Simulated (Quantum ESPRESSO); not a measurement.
# AlAs: band edges, effective masses and transport, part 2 of 5

Wanted: the gap, valleys, effective masses and constant-relaxation-time transport of AlAs.

Quantum ESPRESSO 7.5; DFT PBEsol, scalar-relativistic, plane waves, GBRV ultrasoft pseudopotentials.

So far, gap on the ground-state mesh (eV): step 2 (a first look on a coarse mesh) 1.31.

## 3. Relaxation

Gaps and masses hang on the geometry, which is therefore relaxed at this level first.

The input, relax.in:

```
&control
   calculation = 'vc-relax'
   prefix = 'x'
   outdir = './tmp'
   pseudo_dir = './pseudo'
   tprnfor = .true.
   tstress = .true.
   forc_conv_thr = 2.0d-05
   etot_conv_thr = 1.0d-07
   nstep = 40
/
&system
   ibrav = 0
   nat = 2
   ntyp = 2
   ecutwfc = 40.0
   ecutrho = 240.0
   occupations = 'fixed'
   nbnd = 6
/
&electrons
   conv_thr = 1.0d-11
   mixing_beta = 0.7
   electron_maxstep = 100
/
&ions
/
&cell
   press_conv_thr = 0.1
/
ATOMIC_SPECIES
 Al     26.9815  Al.upf
 As     74.9216  As.upf
CELL_PARAMETERS angstrom
     0.000000000    2.830500000    2.830500000
     2.830500000    0.000000000    2.830500000
     2.830500000    2.830500000    0.000000000
ATOMIC_POSITIONS crystal
 Al     0.000000000   0.000000000   0.000000000
 As     0.250000000   0.250000000   0.250000000
K_POINTS automatic
 8 8 8 0 0 0
```

Started as:

```console
$ OMP_NUM_THREADS=1 mpirun -n 4 pw.x -nk 4 -in relax.in > relax.out
```

The log of the run:

```text
[banner, memory and clock lines left out]
Program PWSCF v.7.5

     Message from routine setup:
     using ibrav=0 with symmetry is DISCOURAGED, use correct ibrav instead

     G-vector sticks info

     bravais-lattice index     =            0
     lattice parameter (alat)  =       7.5644  a.u.
     unit-cell volume          =     306.0667 (a.u.)^3
     number of atoms/cell      =            2
     number of atomic types    =            2
     number of electrons       =         8.00
     number of Kohn-Sham states=            6
     kinetic-energy cutoff     =      40.0000  Ry
     charge density cutoff     =     240.0000  Ry
     scf convergence threshold =      1.0E-11
     mixing beta               =       0.7000
     number of iterations used =            8  plain     mixing
     energy convergence thresh.=      1.0E-07
     force convergence thresh. =      2.0E-05
     press convergence thresh. =      1.0E-01
     Exchange-correlation= SLA  PW   PSX  PSC
                           (   1   4  10   8   0   0   0)
     nstep                     =           40

     celldm(1)=   7.564444  celldm(2)=   0.000000  celldm(3)=   0.000000
     celldm(4)=   0.000000  celldm(5)=   0.000000  celldm(6)=   0.000000

     crystal axes: (cart. coord. in units of alat)
               a(1) = (   0.000000   0.707107   0.707107 )
               a(2) = (   0.707107   0.000000   0.707107 )
               a(3) = (   0.707107   0.707107   0.000000 )

     reciprocal axes: (cart. coord. in units 2 pi/alat)
               b(1) = ( -0.707107  0.707107  0.707107 )
               b(2) = (  0.707107 -0.707107  0.707107 )
               b(3) = (  0.707107  0.707107 -0.707107 )

     PseudoPot. # 1 for Al read from file:
     ./pseudo/Al.upf
     Pseudo is Ultrasoft + core correction, Zval =  3.0
     Using radial grid of  893 points,  3 beta functions with:
                l(1) =   0
                l(2) =   1
                l(3) =   2
     Q(r) pseudized with  8 coefficients,  rinner =    0.900   0.900   0.900
                                                       0.900   0.900

     PseudoPot. # 2 for As read from file:
     ./pseudo/As.upf
     Pseudo is Ultrasoft + core correction, Zval =  5.0
     Using radial grid of  875 points,  6 beta functions with:
                l(1) =   0
                l(2) =   0
                l(3) =   1
                l(4) =   1
                l(5) =   2
                l(6) =   2
     Q(r) pseudized with  8 coefficients,  rinner =    1.300   1.300   1.300
                                                       1.300   1.300

     atomic species   valence    mass     pseudopotential
     Al                3.00    26.98150     Al( 1.00)
     As                5.00    74.92160     As( 1.00)

     24 Sym. Ops. (no inversion) found

   Cartesian axes

     site n.     atom                  positions (alat units)
         1        Al     tau(   1) = (   0.0000000   0.0000000   0.0000000  )
         2        As     tau(   2) = (   0.3535534   0.3535534   0.3535534  )

     number of k points=    29
                       cart. coord. in units 2pi/alat
        k(    1) = (   0.0000000   0.0000000   0.0000000), wk =   0.0039062
        k(    2) = (   0.0883883   0.0883883  -0.0883883), wk =   0.0312500
        k(    3) = (   0.1767767   0.1767767  -0.1767767), wk =   0.0312500
        k(    4) = (   0.2651650   0.2651650  -0.2651650), wk =   0.0312500
        k(    5) = (  -0.3535534  -0.3535534   0.3535534), wk =   0.0156250
        k(    6) = (   0.1767767   0.0000000   0.0000000), wk =   0.0234375
        k(    7) = (   0.2651650   0.0883883  -0.0883883), wk =   0.0937500
        k(    8) = (   0.3535534   0.1767767  -0.1767767), wk =   0.0937500
        k(    9) = (  -0.2651650  -0.4419417   0.4419417), wk =   0.0937500
        k(   10) = (  -0.1767767  -0.3535534   0.3535534), wk =   0.0937500
        k(   11) = (  -0.0883883  -0.2651650   0.2651650), wk =   0.0937500
        k(   12) = (   0.0000000  -0.1767767   0.1767767), wk =   0.0468750
        k(   13) = (   0.3535534   0.0000000   0.0000000), wk =   0.0234375
        k(   14) = (   0.4419417   0.0883883  -0.0883883), wk =   0.0937500
        k(   15) = (  -0.1767767  -0.5303301   0.5303301), wk =   0.0937500
        k(   16) = (  -0.0883883  -0.4419417   0.4419417), wk =   0.0937500
[...]
Dense  grid:    19195 G-vectors     FFT dimensions: (  40,  40,  40)

     Smooth grid:    10417 G-vectors     FFT dimensions: (  32,  32,  32)

     Initial potential from superposition of free atoms

     starting charge       7.9974, renormalised to       8.0000
     Starting wfcs are    8 randomized atomic wfcs

     per-process dynamical memory:    22.9 Mb

     Self-consistent Calculation

     iteration #  1     ecut=    40.00 Ry     beta= 0.70
     Davidson diagonalization with overlap
     ethr =  1.00E-02,  avg # of iterations =  3.0

     Threshold (ethr) on eigenvalues was too large:
     Diagonalizing with lowered threshold

     Davidson diagonalization with overlap
     ethr =  7.60E-04,  avg # of iterations =  1.1

     total energy              =     -46.69900261 Ry
     estimated scf accuracy    <       0.06186607 Ry

     iteration #  2     ecut=    40.00 Ry     beta= 0.70
     Davidson diagonalization with overlap
     ethr =  7.73E-04,  avg # of iterations =  2.0

     total energy              =     -46.70908085 Ry
     estimated scf accuracy    <       0.00686127 Ry

     iteration #  3     ecut=    40.00 Ry     beta= 0.70
     Davidson diagonalization with overlap
     ethr =  8.58E-05,  avg # of iterations =  2.8

     total energy              =     -46.71027912 Ry
     estimated scf accuracy    <       0.00028152 Ry

     iteration #  4     ecut=    40.00 Ry     beta= 0.70
     Davidson diagonalization with overlap
     ethr =  3.52E-06,  avg # of iterations =  4.2

     total energy              =     -46.71029437 Ry
     estimated scf accuracy    <       0.00001783 Ry

     iteration #  5     ecut=    40.00 Ry     beta= 0.70
     Davidson diagonalization with overlap
     ethr =  2.23E-07,  avg # of iterations =  3.7

     total energy              =     -46.71030265 Ry
     estimated scf accuracy    <       0.00000045 Ry

     iteration #  6     ecut=    40.00 Ry     beta= 0.70
     Davidson diagonalization with overlap
     ethr =  5.66E-09,  avg # of iterations =  5.3

     total energy              =     -46.71030378 Ry
     estimated scf accuracy    <       0.00000002 Ry

     iteration #  7     ecut=    40.00 Ry     beta= 0.70
     Davidson diagonalization with overlap
     ethr =  2.79E-10,  avg # of iterations =  4.0

[...]
PseudoPot. # 1 for Al read from file:
     ./pseudo/Al.upf
     Pseudo is Ultrasoft + core correction, Zval =  3.0
     Using radial grid of  893 points,  3 beta functions with:
                l(1) =   0
                l(2) =   1
                l(3) =   2
     Q(r) pseudized with  8 coefficients,  rinner =    0.900   0.900   0.900
                                                       0.900   0.900

     PseudoPot. # 2 for As read from file:
     ./pseudo/As.upf
     Pseudo is Ultrasoft + core correction, Zval =  5.0
     Using radial grid of  875 points,  6 beta functions with:
                l(1) =   0
                l(2) =   0
                l(3) =   1
                l(4) =   1
                l(5) =   2
                l(6) =   2
     Q(r) pseudized with  8 coefficients,  rinner =    1.300   1.300   1.300
                                                       1.300   1.300

     atomic species   valence    mass     pseudopotential
     Al                3.00    26.98150     Al( 1.00)
     As                5.00    74.92160     As( 1.00)

     24 Sym. Ops. (no inversion) found

   Cartesian axes

     site n.     atom                  positions (alat units)
         1        Al     tau(   1) = (   0.0000000  -0.0000000  -0.0000000  )
         2        As     tau(   2) = (   0.3547037   0.3547037   0.3547037  )

     number of k points=    29
                       cart. coord. in units 2pi/alat
[...]
k(   22) = (   0.3524068   0.1762034  -0.0000000), wk =   0.0937500
        k(   23) = (  -0.2643051  -0.4405085   0.6167119), wk =   0.1875000
        k(   24) = (  -0.1762034  -0.3524068   0.5286102), wk =   0.0937500
        k(   25) = (  -0.1762034  -0.5286102   0.7048136), wk =   0.0937500
        k(   26) = (  -0.0881017  -0.4405085   0.6167119), wk =   0.1875000
        k(   27) = (   0.0000000  -0.3524068   0.5286102), wk =   0.0937500
        k(   28) = (  -0.7048136   0.1762034   0.0000000), wk =   0.0468750
        k(   29) = (  -0.7048136   0.3524068   0.0000000), wk =   0.0234375

     Dense  grid:    19579 G-vectors     FFT dimensions: (  40,  40,  40)

     Smooth grid:    10489 G-vectors     FFT dimensions: (  32,  32,  32)

     Initial potential from superposition of free atoms

     starting charge       7.9974, renormalised to       8.0000
     Starting wfcs are    8 randomized atomic wfcs

     per-process dynamical memory:    36.6 Mb

     Self-consistent Calculation

[...]
total energy              =     -46.71037511 Ry
[...]
iteration #  5     ecut=    40.00 Ry     beta= 0.70
     Davidson diagonalization with overlap
     ethr =  1.37E-07,  avg # of iterations =  3.8

     total energy              =     -46.71038043 Ry
     estimated scf accuracy    <       0.00000027 Ry

     iteration #  6     ecut=    40.00 Ry     beta= 0.70
     Davidson diagonalization with overlap
     ethr =  3.35E-09,  avg # of iterations =  5.3

     total energy              =     -46.71038091 Ry
     estimated scf accuracy    <       0.00000008 Ry

     iteration #  7     ecut=    40.00 Ry     beta= 0.70
     Davidson diagonalization with overlap
     ethr =  1.03E-09,  avg # of iterations =  2.8

     total energy              =     -46.71038093 Ry
     estimated scf accuracy    <       0.00000004 Ry

     iteration #  8     ecut=    40.00 Ry     beta= 0.70
     Davidson diagonalization with overlap
     ethr =  4.64E-10,  avg # of iterations =  2.0

     total energy              =     -46.71038094 Ry
     estimated scf accuracy    <          9.0E-10 Ry

     iteration #  9     ecut=    40.00 Ry     beta= 0.70
     Davidson diagonalization with overlap
     ethr =  1.13E-11,  avg # of iterations =  3.8

     total energy              =     -46.71038094 Ry
     estimated scf accuracy    <          8.8E-12 Ry

     iteration # 10     ecut=    40.00 Ry     beta= 0.70
     Davidson diagonalization with overlap
     ethr =  1.09E-13,  avg # of iterations =  6.3

     total energy              =     -46.71038094 Ry
     estimated scf accuracy    <          1.4E-11 Ry

     iteration # 11     ecut=    40.00 Ry     beta= 0.70
     Davidson diagonalization with overlap
     ethr =  1.09E-13,  avg # of iterations =  2.0

     total energy              =     -46.71038094 Ry
     estimated scf accuracy    <          1.3E-13 Ry

     iteration # 12     ecut=    40.00 Ry     beta= 0.70
     Davidson diagonalization with overlap
     ethr =  1.00E-13,  avg # of iterations =  1.0

     End of self-consistent calculation

          k = 0.0000 0.0000 0.0000 (  1363 PWs)   bands (ev):

[...]
k = 0.0881 0.0881-0.0881 (  1321 PWs)   bands (ev):

[...]
k = 0.1762 0.1762-0.1762 (  1332 PWs)   bands (ev):

[...]
k = 0.2643 0.2643-0.2643 (  1329 PWs)   bands (ev):

[...]
k = 0.1762 0.0000 0.0000 (  1323 PWs)   bands (ev):

[...]
k = 0.2643 0.0881-0.0881 (  1334 PWs)   bands (ev):

[...]
k = 0.3524 0.1762-0.1762 (  1327 PWs)   bands (ev):

[...]
k = 0.3524 0.0000 0.0000 (  1331 PWs)   bands (ev):

[...]
k = 0.4405 0.0881-0.0881 (  1317 PWs)   bands (ev):

[...]
k =-0.1762-0.5286 0.5286 (  1318 PWs)   bands (ev):

[...]
k =-0.0881-0.4405 0.4405 (  1316 PWs)   bands (ev):

[...]
k =-0.0000-0.3524 0.3524 (  1320 PWs)   bands (ev):

[...]
k = 0.5286-0.0000 0.0000 (  1323 PWs)   bands (ev):

[...]
k =-0.0881-0.6167 0.6167 (  1313 PWs)   bands (ev):

[...]
k = 0.0000-0.5286 0.5286 (  1306 PWs)   bands (ev):

[...]
k =-0.7048 0.0000 0.0000 (  1298 PWs)   bands (ev):

[...]
k = 0.3524 0.1762-0.0000 (  1322 PWs)   bands (ev):

[...]
k =-0.2643-0.4405 0.6167 (  1317 PWs)   bands (ev):

[...]
k =-0.1762-0.3524 0.5286 (  1316 PWs)   bands (ev):

[...]
k =-0.1762-0.5286 0.7048 (  1330 PWs)   bands (ev):

    -5.5596  -0.1295   2.1247   2.6428   7.4076   8.3141

          k =-0.0881-0.4405 0.6167 (  1315 PWs)   bands (ev):

    -5.2882  -0.4167   1.4719   2.4773   7.8160   9.7091

          k = 0.0000-0.3524 0.5286 (  1318 PWs)   bands (ev):

    -5.3847  -0.2989   1.3268   2.7953   8.2734   9.8700

          k =-0.7048 0.1762 0.0000 (  1312 PWs)   bands (ev):

    -5.1981  -0.5884   1.9885   2.1371   7.0963   8.0025

          k =-0.7048 0.3524 0.0000 (  1316 PWs)   bands (ev):

    -5.1818  -0.3954   1.5029   1.8471   8.9306  10.2378

     highest occupied, lowest unoccupied level (ev):     4.6928    6.0254

!    total energy              =     -46.71038094 Ry
     estimated scf accuracy    <          3.2E-14 Ry

     The total energy is the sum of the following terms:
     one-electron contribution =       3.96878925 Ry
     hartree contribution      =       1.63143171 Ry
     xc contribution           =     -35.54446026 Ry
     ewald contribution        =     -16.76614165 Ry

     convergence has been achieved in  12 iterations

     Forces acting on atoms (cartesian axes, Ry/au):

     atom    1 type  1   force =     0.00000000    0.00000000    0.00000000
     atom    2 type  2   force =     0.00000000    0.00000000    0.00000000

     Total force =     0.000000     Total SCF correction =     0.000000

     Computing stress (Cartesian axis) and pressure

          total   stress  (Ry/bohr**3)                   (kbar)     P=        0.02
   0.00000016  -0.00000000  -0.00000000            0.02       -0.00       -0.00
  -0.00000000   0.00000016  -0.00000000           -0.00        0.02       -0.00
  -0.00000000  -0.00000000   0.00000016           -0.00       -0.00        0.02

     XML data file, charge density, pseudopotentials, collected wavefunctions
```

The job ended after 9.3 s (4 MPI ranks of Arm Neoverse V1, shared host; peak memory 0.08 GiB; 37 s of CPU time).

The steps of the relaxation:

```tsv
step	energy less that of the first step (eV)	largest force (eV/Å)	volume (Å³)
1	0.0000	0.0000	45.35
2	-0.0006	0.0000	45.52
3	-0.0010	0.0000	45.71
4	-0.0010	0.0000	45.80
5	-0.0010	0.0000	45.80
6	-0.0010	0.0000	45.80
```

```tsv
conventional cell, symmetrised	before	after	change
a (Å)	5.661	5.679	+0.3 %
b (Å)	5.661	5.679	+0.3 %
c (Å)	5.661	5.679	+0.3 %
volume (Å³/atom)	22.68	22.90	+1.0 %
```

Final coordinates:

```
CELL_PARAMETERS angstrom
0.00000 2.83971 2.83971
2.83971 0.00000 2.83971
2.83971 2.83971 0.00000
ATOMIC_POSITIONS crystal
Al 0.00000 0.00000 0.00000
As 0.25000 0.25000 0.25000
```

This step gave:

```yaml
free_energy: -635.5271 eV
energy_per_atom: -317.7636 eV
volume_per_atom: 22.90 Å³
pressure: 0.002 GPa
gap_on_the_ground_state_mesh: 1.333 eV
```

The cell grew by 1.0 % in volume.

[end of part 2 of 5]

[Launcher and loader lines and one remark on files are left out of these logs.]

[Logs are printed without paths, hosts, clocks, repeated set-up lines and the standing remarks that a program may print on its own settings, such as how far it seeks lower states.]

[Hosts, paths, dates, database ids (printed as entryN), source tags and the programs' standing remarks are cut or masked in the printed files.]
